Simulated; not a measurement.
# GaN: polytypes and their gaps

Polytypes differ only in how the bilayers stack. How do gap and energy follow the share h of hexagonal layers?

Calculated with an electronic-structure code, PBEsol, PAW files of the set soft_1, cutoff 600 eV, Fermi–Dirac smearing 0.02 eV, k-mesh 13×13×13, no spin polarisation, no spin-orbit coupling in one row; meshes follow the cell at fixed spacing.

| polytype | h | atoms | space group | in-plane a (Å) | gap (eV) | lowest empty level | energy above the first row (meV a formula unit) |
| --- | --- | --- | --- | --- | --- | --- | --- |
| 3C | 0 | 2 | F-43m | 3.1807 | 1.706 | at Γ | 0.0 |
| 8H | 0.25 | 16 | P6_3mc | 3.1810 | 1.745 | at Γ | −3.3 |
| 6H | 0.3333 | 12 | P6_3mc | 3.1812 | 1.759 | at Γ | −4.4 |
| 4H | 0.5 | 8 | P6_3mc | 3.1815 | 1.789 | at Γ | −6.6 |
| 9R | 0.6667 | 6 | R3m | 3.1818 | 1.817 | at Γ | −8.3 |
| 2H | 1 | 4 | P6_3mc | 3.1827 | 1.878 | at Γ | −12.0 |

**Question.** Estimate the gap at h = 0.4, a row left out above.

The gap is fitted as a line in h, over h = 0, 0.25, 0.3333 and 0.5. Rows of larger h or with the lowest empty level of another kind are set aside; among the rest its place may still shift.

A straight line through the 4 rows: the means are 0.2708 for h and 1.7497 for the gap, Σ(Δx)² = 0.1302 and ΣΔxΔy = 0.02152, so the slope is 0.02152/0.1302 = 0.1653 and the intercept 1.7497 − (0.1653)(0.2708) = 1.705.

The line gives 1.771 eV. The run itself gives 1.771 eV, so the estimate misses by 0.000 eV, a rounding's worth.

With the withheld row included, the lowest energy is at h = 1, and all rows lie within 12.0 meV a formula unit; the meshes differ from cell to cell, so differences of a meV or two aren't resolved. Semilocal functionals give gaps that are too small, and the error differs from valley to valley, so the order of close valleys can be wrong too.

Wall times in the study that this comes from, which may hold more runs than are used here (cell relaxation and bands, PBEsol, GaN, cutoff 600 eV), on shared hosts:

| atoms | k-mesh | hardware | wall time |
| --- | --- | --- | --- |
| 2 | 13×13×13 | 4 threads of Arm Neoverse V1 | 8.3 s |
| 16 | 12×12×2 | 4 threads of Arm Neoverse V1 | 3.9 min |
| 12 | 12×12×3 | 4 threads of Arm Neoverse V1 | 2 min |
| 10 | 12×12×12 | 4 threads of Arm Neoverse V1 | 5.7 min |
| 8 | 12×12×4 | 4 threads of Arm Neoverse V2 | 50 s |
| 6 | 12×12×12 | 4 threads of Arm Neoverse V2 | 86 s |
| 4 | 12×12×7 | 4 threads of Arm Neoverse V1 | 27 s |
